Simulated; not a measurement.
# Is the response still linear at 0.3 V/Å? 2H-MoSSe 4 layers, 2H (AA')

The dipole of a slab grows in proportion to a weak field along its normal. Does the weak-field slope carry to a strong field?

Set-up. Plane waves with PAW datasets (the program's set soft_1), PBE-D3(BJ); atoms held at their relaxed places, 18 Å of vacuum, dipole correction, cell area 8.94 Å², 18×18 k-points, smearing 0.02585 eV. Without field the slab has no gap over 0.05 eV.

```
  run  field (V/Å)  dipole (e·Å)
run 1        −0.10      −0.22401
run 2         0.00      −0.10705
run 3         0.10       0.01052
run 4         0.30             ?
```

Q: Estimate the withheld value from the rows shown.

A least-squares line through the 3 rows shown has slope 1.172650 and intercept −0.106847; no row lies more than 0.00020 e·Å off it. A perfect conductor with that slope would be 180.95 × 1.17265 / 8.94 = 23.74 Å thick. At 0.30 it gives 1.172650 × 0.30 + (−0.106847) = 0.24495 e·Å, beyond the rows fitted. Rounding and scatter of the rows alone allow about ±0.00061 e·Å there.

The run itself gives 0.24660 e·Å: a miss of +0.00165 e·Å. That is under 1 % of the induced dipole, so the response is still linear.

Caveats: Ions are held, so this is the electronic response. Of the series that stay linear within 1 %, this collection keeps about one in seven, and it keeps all that bend. With a small gap or none the response hangs on mesh and smearing, which were not varied here.

Measured cost of this study's runs, whether or not they are used above (PBE-D3(BJ), MoSeS, 12 atoms, cutoff 420 eV), all on 4 threads of Intel Xeon Platinum 8488C (Sapphire Rapids), shared host:

| run | k-mesh | runs | wall time |
| --- | --- | --- | --- |
| cell relaxation | 12×12×1 | 1 | 7.4 min |
| SCF, bands and DOS | 18×18×1 | 1 | 60 s |
| SCF and bands | 18×18×1 | 4 | 54 to 77 s each |

[Logs are printed without paths, hosts, clocks, repeated set-up lines and the standing remarks that a program may print on its own settings, such as how far it seeks lower states.]
